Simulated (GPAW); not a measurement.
## Near-edge structure at the Ni K edge of O vacancy in NiO2 monolayer

What would an atomic-resolution core-loss or X-ray measurement see at and around this defect? System: O vacancy in NiO2 monolayer.

Calculated with GPAW 26.7.0; X-ray absorption from dipole matrix elements to empty bands, plane-wave PAW PBE.

Most raw output is cut from this account.

## (1) Starting point

The cell holds 20 atoms: 7 Ni and 13 O. Cell: a = 7.514 Å, b = 7.514 Å, c = 11.500 Å, α = 90.0°, β = 90.0°, γ = 120.0°. It derives from NiO2. O vacancy, neutral, in a 21-site supercell of NiO2 monolayer. Vacuum lies along c.

## (2) Relaxation

The cell was built by hand, so its atoms are relaxed first: near-edge features follow bond lengths closely.

Contents of relax.py:

```python
import numpy as np
from ase import Atoms
from ase.parallel import parprint, paropen
from gpaw import GPAW, PW, FermiDirac, Mixer, MixerDif, setup_paths
from ase.optimize import BFGS

atoms = Atoms('Ni7O13',
    cell=[[-7.1, 2.45951215, 0],
     [1.42, -7.37853644, 0],
     [0, 0, 11.5]],
    scaled_positions=[[0, 0, 0.5],
     [0.4285714, 0.1428571, 0.5],
     [0.8571429, 0.2857143, 0.5],
     [0.2857143, 0.4285714, 0.5],
     [0.7142857, 0.5714286, 0.5],
     [0.1428571, 0.7142857, 0.5],
     [0.5714286, 0.8571429, 0.5],
     [0.1904762, 0.952381, 0.5826087],
     [0.6190476, 0.0952381, 0.5826087],
     [0.047619, 0.2380952, 0.5826087],
     [0.4761905, 0.3809524, 0.5826087],
     [0.9047619, 0.5238095, 0.5826087],
     [0.3333333, 0.6666667, 0.5826087],
     [0.952381, 0.7619048, 0.4173913],
     [0.3809524, 0.9047619, 0.4173913],
     [0.8095238, 0.047619, 0.4173913],
     [0.2380952, 0.1904762, 0.4173913],
     [0.6666667, 0.3333333, 0.4173913],
     [0.0952381, 0.4761905, 0.4173913],
     [0.5238095, 0.6190476, 0.4173913]],
    magmoms=[0.3, 0.0, 0.0, 0.0, 0.3, 0.0, 0.3, 0.0, 0.0, 0.0, 0.0, 0.0, 0.0, 0.0, 0.0, 0.0, 0.0, 0.0, 0.0, 0.0],
    pbc=True)
atoms.calc = GPAW(legacy_gpaw=True, mode=PW(450), xc='PBE', setups={},
    kpts={'size': (3, 3, 1), 'gamma': True}, occupations=FermiDirac(0.08),
    charge=0, mixer=MixerDif(0.05, 8, 50), maxiter=150,
    convergence={'density': 0.0001}, txt='relax.txt')
steps = []
opt = BFGS(atoms, logfile='-')
opt.attach(lambda: steps.append([atoms.get_potential_energy(), float(np.linalg.norm(atoms.get_forces(), axis=1).max())]))
done = opt.run(fmax=0.06, steps=35)
out = dict(done=bool(done), steps=steps, frac=atoms.get_scaled_positions().tolist())
import json
with paropen('out.json', 'w') as f:
    json.dump(out, f)
```

Started as:

```
$ OMP_NUM_THREADS=1 mpirun -n 4 gpaw python relax.py
```

Run time: 12 min. Hardware: 4 MPI ranks of Arm Neoverse V2, shared host; peak memory 0.51 GiB.

In 5 steps the energy fell by 123 meV (energies extrapolated to zero smearing) and the largest force to 0.048 eV/Å. Atom 18 (O; the text counts from 1, the script from 0) is among those that moved most, by 0.04 Å.

## (3) The field without a hole

A plain self-consistent run shows whether there is a gap and which moments survive; both decide the set-up of the core-hole run.

Contents of scf.py:

```python
import numpy as np
from ase import Atoms
from ase.parallel import parprint, paropen
from gpaw import GPAW, PW, FermiDirac, Mixer, MixerDif, setup_paths
from gpaw.test import gen
setup_paths.insert(0, '.')
gen('Ni', name='nch1s', xcname='PBE', corehole=(1, 0, 0), write_xml=True)
from gpaw.mpi import world
world.barrier()

atoms = Atoms('Ni7O13',
    cell=[[-7.1, 2.45951215, 0],
     [1.42, -7.37853644, 0],
     [0, 0, 11.5]],
    scaled_positions=[[0.9967749, 0.99751, 0.4987546],
     [0.4285723, 0.1428549, 0.5001286],
     [0.8566264, 0.2852829, 0.5002545],
     [0.2861479, 0.4284879, 0.5002573],
     [0.7150197, 0.5746539, 0.4987501],
     [0.1429408, 0.7148021, 0.500257],
     [0.5739214, 0.8564114, 0.4987575],
     [0.1880661, 0.9520451, 0.5828069],
     [0.6193978, 0.0931815, 0.5828084],
     [0.0456175, 0.2357031, 0.5825947],
     [0.4782611, 0.3833563, 0.582804],
     [0.9043594, 0.5258126, 0.5825919],
     [0.3357376, 0.6670725, 0.5825951],
     [0.9485101, 0.7628494, 0.4191204],
     [0.3764008, 0.9054724, 0.4163117],
     [0.808575, 0.0427962, 0.4191191],
     [0.2433656, 0.1950259, 0.4163117],
     [0.6659398, 0.3280507, 0.4163069],
     [0.0952426, 0.476189, 0.4173582],
     [0.5286266, 0.6229244, 0.4191214]],
    magmoms=[0.3, 0.0, 0.0, 0.0, 0.3, 0.0, 0.3, 0.0, 0.0, 0.0, 0.0, 0.0, 0.0, 0.0, 0.0, 0.0, 0.0, 0.0, 0.0, 0.0],
    pbc=True)
atoms.calc = calc = GPAW(legacy_gpaw=True, mode=PW(450), xc='PBE', setups={4: 'nch1s'},
    kpts={'size': (3, 3, 1), 'gamma': True}, occupations=FermiDirac(0.05),
    charge=0, mixer=MixerDif(0.05, 8, 50), maxiter=150,
    convergence={'density': 0.0001}, txt='scf.txt')
energy = atoms.get_potential_energy() + calc.get_reference_energy()
ef = calc.get_fermi_level()
out = dict(energy=energy, fermi=ef, forces=atoms.get_forces().tolist(), magmoms=atoms.get_magnetic_moments().tolist())
parprint(f'all-electron energy {energy:.4f} eV, Fermi level {ef:.4f} eV')
ev = np.array([[calc.get_eigenvalues(k, s) for k in range(len(calc.get_ibz_k_points()))] for s in range(calc.get_number_of_spins())])
out['homo'], out['lumo'], out['counts'] = ev[ev < ef].max(), ev[ev > ef].min(), sorted(set((ev < ef).sum((0, 2)).tolist()))
out['filled'] = (ev[:, 0] < ef).sum(1).tolist()
import json
with paropen('out.json', 'w') as f:
    json.dump(out, f)
```

Started as:

```
$ OMP_NUM_THREADS=1 mpirun -n 4 gpaw python scf.py
```

Run time: 3.7 min. Hardware: 4 MPI ranks; peak memory 0.48 GiB.

The mesh shows a gap of 0.70 eV. The excited electron is kept all the same, which keeps the cell neutral.

## (4) Reference energy of the cell

The photon energy needs a difference of total energies, so the cell and mesh of the coming hole run are first run without a hole.

Edit scf.py of step 3 so:

```diff
@@ -37,3 +37,3 @@
 atoms.calc = calc = GPAW(legacy_gpaw=True, mode=PW(450), xc='PBE', setups={4: 'nch1s'},
-    kpts={'size': (3, 3, 1), 'gamma': True}, occupations=FermiDirac(0.05),
+    kpts={'size': (3, 3, 1), 'gamma': True}, occupations=FermiDirac(0.02),
     charge=0, mixer=MixerDif(0.05, 8, 50), maxiter=150,
```

Elapsed: 3.7 min, on 4 MPI ranks; peak memory 0.48 GiB; 15 min of CPU time.

Reference energy: -316226.172 eV with the cores included.

## (5) Spectrum with XCH, Ni atom 5

The holes are 7.5 Å apart. In GPAW the data set carries the hole's charge, so charge=0 means a charged cell and charge=-1 a neutral one. The excited electron is kept in the cell, where it fills the lowest empty states and screens the hole. After the field has converged, empty bands are computed with the density fixed and the dipole matrix elements are summed.

The absorber has 2 O at 1.85 Å, 2 O at 1.90 Å and 1 O at 1.95 Å (distorted square pyramidal).

Contents of xas.py:

```python
import numpy as np
from ase import Atoms
from ase.parallel import parprint, paropen
from gpaw import GPAW, PW, FermiDirac, Mixer, MixerDif, setup_paths
from gpaw.test import gen
setup_paths.insert(0, '.')
gen('Ni', name='fch1s', xcname='PBE', corehole=(1, 0, 1), write_xml=True)
from gpaw.mpi import world
world.barrier()

atoms = Atoms('Ni7O13',
    cell=[[-7.1, 2.45951215, 0],
     [1.42, -7.37853644, 0],
     [0, 0, 11.5]],
    scaled_positions=[[0.9967749, 0.99751, 0.4987546],
     [0.4285723, 0.1428549, 0.5001286],
     [0.8566264, 0.2852829, 0.5002545],
     [0.2861479, 0.4284879, 0.5002573],
     [0.7150197, 0.5746539, 0.4987501],
     [0.1429408, 0.7148021, 0.500257],
     [0.5739214, 0.8564114, 0.4987575],
     [0.1880661, 0.9520451, 0.5828069],
     [0.6193978, 0.0931815, 0.5828084],
     [0.0456175, 0.2357031, 0.5825947],
     [0.4782611, 0.3833563, 0.582804],
     [0.9043594, 0.5258126, 0.5825919],
     [0.3357376, 0.6670725, 0.5825951],
     [0.9485101, 0.7628494, 0.4191204],
     [0.3764008, 0.9054724, 0.4163117],
     [0.808575, 0.0427962, 0.4191191],
     [0.2433656, 0.1950259, 0.4163117],
     [0.6659398, 0.3280507, 0.4163069],
     [0.0952426, 0.476189, 0.4173582],
     [0.5286266, 0.6229244, 0.4191214]],
    magmoms=[0.3, 0.0, 0.0, 0.0, 0.3, 0.0, 0.3, 0.0, 0.0, 0.0, 0.0, 0.0, 0.0, 0.0, 0.0, 0.0, 0.0, 0.0, 0.0, 0.0],
    pbc=True)
atoms.calc = calc = GPAW(legacy_gpaw=True, mode=PW(450), xc='PBE', setups={4: 'fch1s'},
    kpts={'size': (3, 3, 1), 'gamma': True}, occupations=FermiDirac(0.04),
    charge=-1, mixer=MixerDif(0.05, 8, 50), maxiter=150,
    convergence={'density': 0.0001}, txt='scf.txt')
energy = atoms.get_potential_energy() + calc.get_reference_energy()
ef = calc.get_fermi_level()
out = dict(energy=energy, fermi=ef, forces=atoms.get_forces().tolist(), magmoms=atoms.get_magnetic_moments().tolist())
parprint(f'all-electron energy {energy:.4f} eV, Fermi level {ef:.4f} eV')
ev = np.array([[calc.get_eigenvalues(k, s) for k in range(len(calc.get_ibz_k_points()))] for s in range(calc.get_number_of_spins())])
out['homo'], out['lumo'], out['counts'] = ev[ev < ef].max(), ev[ev > ef].min(), sorted(set((ev < ef).sum((0, 2)).tolist()))
out['filled'] = (ev[:, 0] < ef).sum(1).tolist()

from ase.units import Ha
from gpaw.xas import dipole_matrix_elements
nb = int(calc.get_number_of_electrons() / 2) + 193
top, nb = nb, nb + 8 + nb // 12
nscf = calc.fixed_density(kpts={'size': (3, 3, 1), 'gamma': True}, nbands=nb,
    convergence={'bands': top, 'eigenstates': 1e-5}, maxiter=60, txt='nscf.txt')
cell = atoms.cell.array
ops = [cell.T @ U.T @ np.linalg.inv(cell.T) for U in nscf.wfs.kd.symmetry.op_scc]
filled = [95, 95]  # bands filled in the ground state, by spin
E = np.arange(-6, 28, 0.1)
fwhm = np.interp(E, [4, 25], [1.44, 3.5])
Y, X, zero, highest = 0, 0, 1e9, 1e9
for spin in range(nscf.get_number_of_spins()):
    wfs = nscf.wfs
    A = dipole_matrix_elements(wfs.setups[4])
    eps = np.zeros((wfs.kd.nibzkpts, nb))
    d = np.zeros((3, A.shape[1], wfs.kd.nibzkpts, nb), complex)
    for kpt in wfs.kpt_u:
        if kpt.s == spin and 4 in kpt.P_ani:
            eps[kpt.k] = kpt.eps_n * Ha
            d[:, :, kpt.k] = (kpt.weight * wfs.nspins / 2) ** 0.5 * np.inner(A, kpt.P_ani[4])
    world.sum(eps)
    world.sum(d)
    T = np.einsum('amkn,bmkn->abkn', d, d.conj()).real
    T = sum(np.einsum('ai,ijkn,bj->abkn', R, T, R) for R in ops) / len(ops)
    empty = np.ones_like(eps, bool) & (np.arange(nb) >= filled[spin])
    zero, highest = min(zero, eps[empty].min()), min(highest, eps[:, top - 1].min())
    lines = [(eps, T, empty)] if spin == 0 else lines + [(eps, T, empty)]
for eps, T, empty in lines:
    f = np.einsum('aakn->akn', T).reshape(3, -1)
    x = eps.ravel() - zero
    w = np.interp(x, E, fwhm) / 2.35482
    g = np.exp(-0.5 * ((E[:, None] - x) / w) ** 2) / (w * (2 * np.pi) ** 0.5)
    Y = Y + (f * empty.ravel()) @ g.T
    X = X + (f * ~empty.ravel()) @ g.T
out.update(E=E.round(2).tolist(), xas=Y.tolist(), xes=X.tolist(), zero=zero, valid=highest - zero, nk=len(eps), nb=nb)
for i in range(0, len(E), 10):
    parprint(f'{E[i]:7.2f}', *(f'{v:10.3e}' for v in Y[:, i]))
import json
with paropen('out.json', 'w') as f:
    json.dump(out, f)
```

Started as:

```
$ OMP_NUM_THREADS=1 mpirun -n 4 gpaw python xas.py
```

It took 21 min on 4 MPI ranks; peak memory 0.42 GiB.

The run stopped without converging, so none of its numbers is a property of the system.

The iterations didn't settle within their limit, so this step gives no result.

## (6) Spectrum with XCH, Ni atom 2

The holes are 7.5 Å apart. The excited electron is kept in the cell, where it fills the lowest empty states and screens the hole. After the field has converged, empty bands are computed with the density fixed and the dipole matrix elements are summed.

The absorber has 3 O at 1.89 Å and 3 O at 1.91 Å (distorted octahedral).

Edit xas.py of step 5 so:

```diff
@@ -36,3 +36,3 @@
     pbc=True)
-atoms.calc = calc = GPAW(legacy_gpaw=True, mode=PW(450), xc='PBE', setups={4: 'fch1s'},
+atoms.calc = calc = GPAW(legacy_gpaw=True, mode=PW(450), xc='PBE', setups={1: 'fch1s'},
     kpts={'size': (3, 3, 1), 'gamma': True}, occupations=FermiDirac(0.04),
@@ -62,3 +62,3 @@
     wfs = nscf.wfs
-    A = dipole_matrix_elements(wfs.setups[4])
+    A = dipole_matrix_elements(wfs.setups[1])
     eps = np.zeros((wfs.kd.nibzkpts, nb))
@@ -66,5 +66,5 @@
     for kpt in wfs.kpt_u:
-        if kpt.s == spin and 4 in kpt.P_ani:
+        if kpt.s == spin and 1 in kpt.P_ani:
             eps[kpt.k] = kpt.eps_n * Ha
-            d[:, :, kpt.k] = (kpt.weight * wfs.nspins / 2) ** 0.5 * np.inner(A, kpt.P_ani[4])
+            d[:, :, kpt.k] = (kpt.weight * wfs.nspins / 2) ** 0.5 * np.inner(A, kpt.P_ani[1])
     world.sum(eps)
```

Run time: 11 min. Hardware: 4 MPI ranks; peak memory 0.83 GiB.

The Ni K spectrum, Ni atom 2, excited-electron core hole (neutral cell) (energy from the bottom of the conduction band, which holds the excited electron; intensity scaled to a mean of 1 over the first 20 eV):

```
E (eV)  isotropic  ε ∥ x  ε ∥ z
 -2.00       0.00   0.00   0.00
 -1.25       0.00   0.00   0.00
 -0.50       0.01   0.00   0.02
  0.25       0.03   0.01   0.07
  1.00       0.05   0.02   0.10
  1.75       0.03   0.02   0.06
  2.50       0.01   0.00   0.01
  3.25       0.00   0.00   0.00
  4.00       0.01   0.01   0.01
  4.75       0.02   0.02   0.02
  5.50       0.02   0.01   0.02
  6.25       0.01   0.01   0.02
  7.00       0.03   0.02   0.05
  7.75       0.07   0.06   0.11
  8.50       0.15   0.12   0.20
  9.25       0.26   0.19   0.41
 10.00       0.44   0.28   0.78
 10.75       0.67   0.41   1.20
 11.50       0.90   0.56   1.57
 12.25       1.09   0.71   1.87
 13.00       1.27   0.89   2.03
 13.75       1.50   1.21   2.07
 14.50       1.82   1.69   2.10
 15.25       2.15   2.11   2.23
 16.00       2.38   2.36   2.41
 16.75       2.54   2.59   2.45
 17.50       2.76   3.01   2.25
 18.25       3.02   3.57   1.93
 19.00       3.12   3.86   1.62
 19.75       2.82   3.53   1.41
 20.50       2.23   2.69   1.31
 21.25       1.66   1.84   1.30
 22.00       1.29   1.28   1.30
 22.75       1.09   1.01   1.27
 23.50       0.98   0.87   1.20
 24.25       0.91   0.80   1.13
 25.00       0.86   0.75   1.09
 25.75       0.84   0.72   1.08
 26.50       0.83   0.71   1.08
 27.25       0.83   0.70   1.08
```

Main maxima below 27 eV (height): 18.8 eV (3.12). A K edge sees empty p states. The first eV above the zero hold little dipole weight, as the lowest empty bands are of d character; the main edge, of 4p character, rises through 0.6 near 11 eV above the zero.

The total-energy difference is 8330.82 eV. The tabulated edge of the element is 8333 eV. The functional leaves an error of a few eV in such absolute values.

## (7) Results

```yaml
absorber_and_edge: Ni K, atom 2 of the ground-state input (counted from 1)
surroundings: 3 O at 1.89 Å and 3 O at 1.91 Å (distorted octahedral)
highest_intensity_below_24_ev: 18.8 eV above the zero, height 3.12
photon_energy_of_the_zero_spin_polarised_hole_raw: 8330.8 eV (uncertain by a few eV)
```

What this shows: The Ni K edge of atom 2, with 3 O at 1.89 Å and 3 O at 1.91 Å (distorted octahedral), has its highest intensity of the first 24 eV at 18.8 eV above the zero, near 8350 eV in photon energy (uncertain by a few eV), 3.1 times the mean level of the first 20 eV (Gaussian full width 1.44 eV up to 4 eV, rising linearly to 3.5 eV at 25 eV). At the Ni K edge of atom 2 polarisation matters most near 19.3 eV, where the curves differ by 2.3 on this scale. The hole lies in one spin channel, while the script sums the empty states of both and takes the lower zero; where the two channels are split, this blurs and shifts the curve. Quadrupole 1s→3d transitions, which feed the pre-edge, are not in the dipole spectrum. The starting moments shrank to 0.00 μB or less, so this is hardly a magnetic state. Some eV above the zero the states pass the vacuum level, and features normal to the sheet may then be states of the box. In so small a cell the defects form an ordered array, and no site is far from one. The mesh is coarse (0.32 Å⁻¹ between points), so small maxima may be mesh ripples. Lifetime broadening is put in by hand, and intensities beyond about 20 eV depend on it and on the partial waves.

[Logs are printed without paths, hosts, clocks, repeated set-up lines and the standing remarks that a program may print on its own settings, such as how far it seeks lower states.]

[Hosts, paths, dates, database ids (printed as entryN), source tags and the programs' standing remarks are cut or masked in the printed files.]

[Lists of maxima count a maximum above −3 eV only where it reaches 4 % of the highest in the window and stands out from its surroundings by 2 % of it (1.5 % where it reaches 55 %); shoulders and weaker maxima are passed over, and of the rest the first, up to two pre-edge ones and the few strongest are named.]
